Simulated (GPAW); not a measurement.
# Polarising puckered GeSe monolayer with a field along the normal

The dipole of the cell at several fields, atoms fixed. What does the strongest field give, and what length does the slope stand for?

**Method.** GPAW 26.7.0, plane waves (400 eV), PAW setups, PBE, 7×7 mesh, a dipole layer in the vacuum; geometry relaxed without an applied field with GPAW. The cell's area is 16.92 Å², and e/ε0 = 180.95 V Å.

The runs, one held back:

| field (V/Å) | dipole (e Å) |
| --- | --- |
| −0.2 | −0.0952 |
| −0.1 | −0.0476 |
| −0.05 | −0.0238 |
| 0.05 | 0.0238 |
| 0.1 | 0.0476 |
| 0.2 | 0.0951 |
| 0.3 | ? |

**Question.** What is the dipole at 0.3 V/Å?

**Working.** A line through the 6 points has the slope α = 0.476 e Å per V/Å and the intercept p₀ = −0.0000 e Å (r.m.s. residual 2.7e−05). At 0.3 V/Å it gives p = −0.0000 + 0.476 × 0.3 = 0.1427 e Å; the run gives 0.1428 e Å, so the response stays linear to 0.0 % of the induced part. Dividing by ε0 and the area: α/(ε0 A) = 0.476 × 180.95 / 16.92 = 5.09 Å, against 2.61 Å between the outer nuclei. For a gapped layer this length is t(1 − 1/ε), so it fixes ε only once a thickness t is chosen.

Caveats: This is the electronic response alone; ions that move would add to it in polar layers. No run was spin-polarised, so magnetic states weren't tested.

Measured cost of this study's runs, whether or not they are used above (GPAW, PBE, GeSe, 4 atoms, k-mesh 7×7), all on 1 thread of Arm Neoverse V1, shared host:

| run | cutoff | runs | wall time |
| --- | --- | --- | --- |
| relaxation | 600 eV | 1 | 17 min |
| whole script | 400 eV | 8 | 25 to 38 s each |
